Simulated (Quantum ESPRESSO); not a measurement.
# Al(111): a series in the number of layers, part 6 of 7

What law, if any, do the results for Al(111) follow against the number of layers?

Quantum ESPRESSO 7.5; plane-wave DFT, PBE, GBRV ultrasoft pseudopotentials.

So far. Step 8 (Relaxing the ions, 12 layers):  On the free atoms the largest force ends at 0.013 eV/Å. Step 9 (Ground state, 12 layers): Inside the slab this potential holds the local part of the pseudopotentials, which can be repulsive at the nuclei; only its value in the vacuum has a meaning of its own.

## Step 10: Relaxing the ions, 14 layers

System of this step: Al(111), 14 layers. The cell holds 14 atoms: 14 Al. Cell: a = 2.856 Å, b = 2.856 Å, c = 46.278 Å, α = 90.0°, β = 90.0°, γ = 60.0°. It derives from Al. Vacuum lies along c.

m7.relax.in

```
&control
  prefix = 'm7.relax'
  outdir = './out'
  pseudo_dir = './pseudo'
  nstep = 40
  forc_conv_thr = 0.001
  calculation = 'relax'
/
&system
  ibrav = 0
  nat = 14
  ntyp = 1
  ecutwfc = 40
  ecutrho = 200
  occupations = 'smearing'
  smearing = 'mv'
  degauss = 0.02
/
&electrons
  conv_thr = 1e-08
  mixing_beta = 0.4
  electron_maxstep = 120
  mixing_mode = 'local-TF'
/
&ions
/
ATOMIC_SPECIES
  Al  26.9815  al_pbe_v1.uspp.F.UPF
CELL_PARAMETERS angstrom
  2.85639291368519 0.00000000000000 0.00000000000000
  1.42819645684260 2.47370882644123 0.00000000000000
  0.00000000000000 0.00000000000000 46.27777008276644
ATOMIC_POSITIONS crystal
  Al  0.666666666700 0.666666666700 0.172423114086
  Al  0.000000000000 0.000000000000 0.222819558073
  Al  0.333333333300 0.333333333300 0.273216002059 0 0 0
  Al  0.666666666700 0.666666666700 0.323612446046 0 0 0
  Al  0.000000000000 0.000000000000 0.374008890033 0 0 0
  Al  0.333333333300 0.333333333300 0.424405334020 0 0 0
  Al  0.666666666700 0.666666666700 0.474801778007 0 0 0
  Al  0.000000000000 0.000000000000 0.525198221993 0 0 0
  Al  0.333333333300 0.333333333300 0.575594665980 0 0 0
  Al  0.666666666700 0.666666666700 0.625991109967 0 0 0
  Al  0.000000000000 0.000000000000 0.676387553954 0 0 0
  Al  0.333333333300 0.333333333300 0.726783997941 0 0 0
  Al  0.666666666700 0.666666666700 0.777180441927
  Al  0.000000000000 0.000000000000 0.827576885914
K_POINTS automatic
  12 12 1 0 0 0
```

Started as:

```bash
$ OMP_NUM_THREADS=1 mpirun -n 4 pw.x -nk 4 -in m7.relax.in > m7.relax.out
```

Output:

```text
[banner, memory and clock lines left out]
Program PWSCF v.7.5 starts
[...]
Message from routine setup:
[...]
number of electrons       =        42.00
     number of Kohn-Sham states=           25
     kinetic-energy cutoff     =      40.0000  Ry
     charge density cutoff     =     200.0000  Ry
[...]
number of k points=    19  Marzari-Vanderbilt smearing, width (Ry)=  0.0200
[...]
Dense  grid:   105021 G-vectors     FFT dimensions: (  27,  27, 400)
[...]
negative rho (up, down):  1.355E-04 0.000E+00
     Starting wfcs are   56 randomized atomic wfcs
[...]
negative rho (up, down):  1.390E-06 0.000E+00
[...]
estimated scf accuracy    <       1.17138320 Ry
[...]
negative rho (up, down):  7.562E-03 0.000E+00
[...]
estimated scf accuracy    <       0.81850509 Ry
[...]
negative rho (up, down):  1.677E-07 0.000E+00
[...]
estimated scf accuracy    <       0.06454673 Ry
[...]
estimated scf accuracy    <       0.07555163 Ry
[...]
estimated scf accuracy    <       0.02055482 Ry
[...]
negative rho (up, down):  1.411E-04 0.000E+00
[...]
estimated scf accuracy    <       0.01524286 Ry
[...]
negative rho (up, down):  7.301E-05 0.000E+00
[...]
estimated scf accuracy    <       0.14701683 Ry
[...]
negative rho (up, down):  2.851E-06 0.000E+00
[...]
estimated scf accuracy    <       0.07912792 Ry
[...]
negative rho (up, down):  1.147E-06 0.000E+00
[...]
estimated scf accuracy    <       0.65354339 Ry
[...]
negative rho (up, down):  2.346E-03 0.000E+00
[...]
estimated scf accuracy    <       0.47463893 Ry
[...]
negative rho (up, down):  5.153E-03 0.000E+00
[...]
estimated scf accuracy    <       0.00552061 Ry
[...]
negative rho (up, down):  5.134E-03 0.000E+00
[...]
estimated scf accuracy    <       0.12866131 Ry
[...]
negative rho (up, down):  2.148E-03 0.000E+00
[...]
estimated scf accuracy    <       0.01302702 Ry
[...]
negative rho (up, down):  2.004E-03 0.000E+00
[...]
estimated scf accuracy    <       0.04612188 Ry
[...]
negative rho (up, down):  6.191E-04 0.000E+00
[...]
estimated scf accuracy    <       0.00968332 Ry
[...]
negative rho (up, down):  1.226E-04 0.000E+00
[...]
estimated scf accuracy    <       0.00007497 Ry
[...]
negative rho (up, down):  1.626E-04 0.000E+00
[...]
estimated scf accuracy    <       0.00640112 Ry
[...]
negative rho (up, down):  2.167E-04 0.000E+00
[...]
estimated scf accuracy    <       0.00557694 Ry
[...]
negative rho (up, down):  3.752E-04 0.000E+00
[...]
estimated scf accuracy    <       0.00390700 Ry
[...]
negative rho (up, down):  2.449E-04 0.000E+00
[...]
estimated scf accuracy    <       0.00114040 Ry
[...]
negative rho (up, down):  1.797E-04 0.000E+00
[...]
estimated scf accuracy    <       0.00424033 Ry
[...]
negative rho (up, down):  1.272E-04 0.000E+00
[...]
estimated scf accuracy    <       0.00127593 Ry
[...]
negative rho (up, down):  1.445E-04 0.000E+00
[...]
estimated scf accuracy    <       0.00048174 Ry
[...]
negative rho (up, down):  1.622E-04 0.000E+00
[...]
estimated scf accuracy    <       0.00006957 Ry
[...]
negative rho (up, down):  1.676E-04 0.000E+00
[...]
estimated scf accuracy    <       0.00000776 Ry
[...]
negative rho (up, down):  1.643E-04 0.000E+00
[...]
estimated scf accuracy    <       0.00000918 Ry
[...]
negative rho (up, down):  1.551E-04 0.000E+00
[...]
estimated scf accuracy    <       0.00000722 Ry
[...]
negative rho (up, down):  1.571E-04 0.000E+00
[...]
estimated scf accuracy    <       0.00000100 Ry
[...]
negative rho (up, down):  1.588E-04 0.000E+00
[...]
estimated scf accuracy    <       0.00000086 Ry
[...]
negative rho (up, down):  1.571E-04 0.000E+00
[...]
estimated scf accuracy    <       0.00000102 Ry
[...]
negative rho (up, down):  1.546E-04 0.000E+00
[...]
estimated scf accuracy    <       0.00000021 Ry
[...]
negative rho (up, down):  1.570E-04 0.000E+00
[...]
estimated scf accuracy    <       0.00000231 Ry
[...]
negative rho (up, down):  1.581E-04 0.000E+00
[...]
estimated scf accuracy    <       0.00000040 Ry
[...]
negative rho (up, down):  1.590E-04 0.000E+00
[...]
the Fermi energy is     4.5024 ev
!    total energy              =     -93.84309232 Ry
     estimated scf accuracy    <          5.7E-09 Ry
     smearing contrib. (-TS)   =       0.00178036 Ry
     internal energy E=F+TS    =     -93.84487267 Ry
[...]
one-electron contribution =   -1071.38839264 Ry
     hartree contribution      =     551.27807228 Ry
     xc contribution           =     -59.95139502 Ry
     ewald contribution        =     486.21684270 Ry
     convergence has been achieved in  34 iterations
     negative rho (up, down):  1.590E-04 0.000E+00
[...]
Total force =     0.006811     Total SCF correction =     0.000056
[...]
negative rho (up, down):  1.589E-04 0.000E+00
[...]
negative rho (up, down):  1.591E-04 0.000E+00
[...]
estimated scf accuracy    <       0.00001995 Ry
[...]
negative rho (up, down):  1.619E-04 0.000E+00
[...]
estimated scf accuracy    <       0.00001283 Ry
[...]
negative rho (up, down):  1.607E-04 0.000E+00
[...]
estimated scf accuracy    <       0.00000304 Ry
[...]
negative rho (up, down):  1.608E-04 0.000E+00
[...]
estimated scf accuracy    <       0.00000126 Ry
[...]
negative rho (up, down):  1.616E-04 0.000E+00
[...]
estimated scf accuracy    <       0.00000244 Ry
[...]
negative rho (up, down):  1.612E-04 0.000E+00
[...]
estimated scf accuracy    <       0.00000001 Ry
[...]
negative rho (up, down):  1.611E-04 0.000E+00
[...]
estimated scf accuracy    <       0.00000011 Ry
[...]
negative rho (up, down):  1.602E-04 0.000E+00
[...]
estimated scf accuracy    <       0.00000011 Ry
[...]
negative rho (up, down):  1.603E-04 0.000E+00
[...]
estimated scf accuracy    <       0.00000006 Ry
[...]
negative rho (up, down):  1.603E-04 0.000E+00
[...]
estimated scf accuracy    <       0.00000002 Ry
[...]
negative rho (up, down):  1.599E-04 0.000E+00
[...]
estimated scf accuracy    <       0.00000002 Ry
[...]
negative rho (up, down):  1.593E-04 0.000E+00
[...]
estimated scf accuracy    <       0.00000001 Ry
[...]
negative rho (up, down):  1.589E-04 0.000E+00
[...]
the Fermi energy is     4.5029 ev
[...]
negative rho (up, down):  1.588E-04 0.000E+00
[...]
the Fermi energy is     4.5040 ev
!    total energy              =     -93.84322608 Ry
     estimated scf accuracy    <          8.6E-11 Ry
     smearing contrib. (-TS)   =       0.00180463 Ry
     internal energy E=F+TS    =     -93.84503071 Ry
[...]
one-electron contribution =   -1071.26614140 Ry
     hartree contribution      =     551.21815396 Ry
     xc contribution           =     -59.94834851 Ry
     ewald contribution        =     486.15130524 Ry
     convergence has been achieved in  19 iterations
     negative rho (up, down):  1.588E-04 0.000E+00
[...]
Total force =     0.003598     Total SCF correction =     0.000013
[...]
negative rho (up, down):  1.589E-04 0.000E+00
[...]
negative rho (up, down):  1.557E-04 0.000E+00
[...]
estimated scf accuracy    <       0.00007249 Ry
[...]
negative rho (up, down):  1.536E-04 0.000E+00
[...]
estimated scf accuracy    <       0.00006828 Ry
[...]
negative rho (up, down):  1.548E-04 0.000E+00
[...]
estimated scf accuracy    <       0.00000494 Ry
[...]
negative rho (up, down):  1.551E-04 0.000E+00
[...]
estimated scf accuracy    <       0.00000229 Ry
[...]
negative rho (up, down):  1.513E-04 0.000E+00
[...]
estimated scf accuracy    <       0.00000172 Ry
[...]
negative rho (up, down):  1.583E-04 0.000E+00
[...]
estimated scf accuracy    <       0.00005397 Ry
[...]
negative rho (up, down):  1.582E-04 0.000E+00
[...]
estimated scf accuracy    <       0.00000287 Ry
[...]
negative rho (up, down):  1.582E-04 0.000E+00
[...]
estimated scf accuracy    <       0.00000165 Ry
[...]
negative rho (up, down):  1.584E-04 0.000E+00
[...]
estimated scf accuracy    <       0.00000104 Ry
[...]
negative rho (up, down):  1.586E-04 0.000E+00
[...]
estimated scf accuracy    <       0.00000010 Ry
[...]
negative rho (up, down):  1.586E-04 0.000E+00
[...]
estimated scf accuracy    <       0.00000063 Ry
[...]
negative rho (up, down):  1.585E-04 0.000E+00
[...]
estimated scf accuracy    <       0.00000065 Ry
[...]
negative rho (up, down):  1.583E-04 0.000E+00
[...]
estimated scf accuracy    <       0.00000049 Ry
[...]
negative rho (up, down):  1.588E-04 0.000E+00
[...]
estimated scf accuracy    <       0.00000071 Ry
[...]
negative rho (up, down):  1.588E-04 0.000E+00
[...]
estimated scf accuracy    <          2.9E-09 Ry
[...]
negative rho (up, down):  1.588E-04 0.000E+00
[...]
estimated scf accuracy    <          5.2E-09 Ry
[...]
negative rho (up, down):  1.589E-04 0.000E+00
[...]
estimated scf accuracy    <       0.00000007 Ry
[...]
negative rho (up, down):  1.589E-04 0.000E+00
[...]
estimated scf accuracy    <          7.2E-09 Ry
[...]
negative rho (up, down):  1.589E-04 0.000E+00
[...]
estimated scf accuracy    <          4.8E-09 Ry
[...]
negative rho (up, down):  1.590E-04 0.000E+00
[...]
the Fermi energy is     4.5050 ev
!    total energy              =     -93.84326887 Ry
     estimated scf accuracy    <          2.9E-11 Ry
     smearing contrib. (-TS)   =       0.00181937 Ry
     internal energy E=F+TS    =     -93.84508824 Ry
[...]
one-electron contribution =   -1071.12714247 Ry
     hartree contribution      =     551.14980273 Ry
     xc contribution           =     -59.94635020 Ry
     ewald contribution        =     486.07860170 Ry
     convergence has been achieved in  20 iterations
     negative rho (up, down):  1.590E-04 0.000E+00
[...]
Total force =     0.001786     Total SCF correction =     0.000006
[...]
negative rho (up, down):  1.593E-04 0.000E+00
[...]
negative rho (up, down):  1.563E-04 0.000E+00
[...]
estimated scf accuracy    <       0.00005160 Ry
[...]
negative rho (up, down):  1.589E-04 0.000E+00
[...]
estimated scf accuracy    <       0.00006154 Ry
[...]
negative rho (up, down):  1.516E-04 0.000E+00
[...]
estimated scf accuracy    <       0.00023800 Ry
[...]
negative rho (up, down):  1.532E-04 0.000E+00
[...]
estimated scf accuracy    <       0.00002543 Ry
[...]
negative rho (up, down):  1.529E-04 0.000E+00
[...]
estimated scf accuracy    <       0.00001095 Ry
[...]
negative rho (up, down):  1.529E-04 0.000E+00
[...]
estimated scf accuracy    <       0.00001522 Ry
[...]
negative rho (up, down):  1.529E-04 0.000E+00
[...]
estimated scf accuracy    <       0.00001663 Ry
[...]
negative rho (up, down):  1.555E-04 0.000E+00
[...]
estimated scf accuracy    <       0.00002040 Ry
[...]
negative rho (up, down):  1.567E-04 0.000E+00
[...]
estimated scf accuracy    <       0.00000342 Ry
[...]
negative rho (up, down):  1.572E-04 0.000E+00
[...]
estimated scf accuracy    <       0.00000110 Ry
[...]
negative rho (up, down):  1.574E-04 0.000E+00
[...]
estimated scf accuracy    <       0.00000120 Ry
[...]
negative rho (up, down):  1.559E-04 0.000E+00
[...]
estimated scf accuracy    <       0.00000162 Ry
[...]
negative rho (up, down):  1.556E-04 0.000E+00
[...]
estimated scf accuracy    <       0.00000155 Ry
[...]
negative rho (up, down):  1.547E-04 0.000E+00
[...]
estimated scf accuracy    <       0.00000335 Ry
[...]
negative rho (up, down):  1.574E-04 0.000E+00
[...]
estimated scf accuracy    <       0.00000709 Ry
[...]
negative rho (up, down):  1.571E-04 0.000E+00
[...]
estimated scf accuracy    <       0.00000131 Ry
[...]
negative rho (up, down):  1.576E-04 0.000E+00
[...]
estimated scf accuracy    <       0.00000008 Ry
[...]
negative rho (up, down):  1.578E-04 0.000E+00
[...]
estimated scf accuracy    <       0.00000217 Ry
[...]
negative rho (up, down):  1.578E-04 0.000E+00
[...]
estimated scf accuracy    <       0.00000169 Ry
[...]
negative rho (up, down):  1.581E-04 0.000E+00
[...]
estimated scf accuracy    <       0.00000017 Ry
[...]
negative rho (up, down):  1.582E-04 0.000E+00
[...]
estimated scf accuracy    <       0.00000037 Ry
[...]
negative rho (up, down):  1.586E-04 0.000E+00
[...]
estimated scf accuracy    <       0.00000003 Ry
[...]
negative rho (up, down):  1.588E-04 0.000E+00
[...]
estimated scf accuracy    <          2.1E-09 Ry
[...]
negative rho (up, down):  1.588E-04 0.000E+00
[...]
estimated scf accuracy    <          4.6E-09 Ry
[...]
negative rho (up, down):  1.590E-04 0.000E+00
[...]
estimated scf accuracy    <          4.2E-10 Ry
[...]
negative rho (up, down):  1.591E-04 0.000E+00
[...]
estimated scf accuracy    <          1.3E-09 Ry
[...]
negative rho (up, down):  1.593E-04 0.000E+00
[...]
estimated scf accuracy    <          2.0E-10 Ry
[...]
negative rho (up, down):  1.593E-04 0.000E+00
[...]
estimated scf accuracy    <          3.8E-10 Ry
[...]
negative rho (up, down):  1.593E-04 0.000E+00
[...]
estimated scf accuracy    <          1.8E-10 Ry
[...]
negative rho (up, down):  1.593E-04 0.000E+00
[...]
estimated scf accuracy    <          3.4E-10 Ry
[...]
negative rho (up, down):  1.593E-04 0.000E+00
[...]
estimated scf accuracy    <          2.0E-10 Ry
[...]
negative rho (up, down):  1.594E-04 0.000E+00
[...]
the Fermi energy is     4.5058 ev
!    total energy              =     -93.84328143 Ry
     estimated scf accuracy    <          4.2E-11 Ry
     smearing contrib. (-TS)   =       0.00183122 Ry
     internal energy E=F+TS    =     -93.84511265 Ry
[...]
one-electron contribution =   -1070.93877478 Ry
     hartree contribution      =     551.05681900 Ry
     xc contribution           =     -59.94455752 Ry
     ewald contribution        =     485.98140065 Ry
     convergence has been achieved in  32 iterations
     negative rho (up, down):  1.594E-04 0.000E+00
[...]
Total force =     0.001141     Total SCF correction =     0.000008
[...]
```

Wall time 8.8 min (4 MPI ranks of Arm Neoverse V1, shared host); peak memory 0.65 GiB; 35 min of CPU time.

Relaxation path:

```
step  energy less that of the first step (eV)  largest force (eV/Å)
   1                                   0.0000                0.0901
   2                                  -0.0006                0.0769
   3                                  -0.0012                0.0660
   4                                  -0.0018                0.0515
   5                                  -0.0024                0.0310
   6                                  -0.0026                0.0152
```

The atoms that moved most (Å):

```csv
atom,dx,dy,dz,length
Al1,0.000,0.000,-0.016,0.016
Al14,0.000,0.000,0.016,0.016
Al2,0.000,0.000,0.014,0.014
Al13,0.000,0.000,-0.014,0.014
```

 On the free atoms the largest force ends at 0.015 eV/Å.

Read from the output:

```
free energy  : -1276.8029 eV
Fermi energy : 4.506 eV
```

[end of part 6 of 7]

[Logs are printed without paths, hosts, clocks, repeated set-up lines and the standing remarks that a program may print on its own settings, such as how far it seeks lower states.]

[Hosts, paths, dates, database ids (printed as entryN), source tags and the programs' standing remarks are cut or masked in the printed files.]

[Maps of the electrostatic potential energy from the unnamed code leave out the sawtooth potential of an applied field or a dipole correction, so their vacuum need not be flat; planar profiles and work functions include it.]
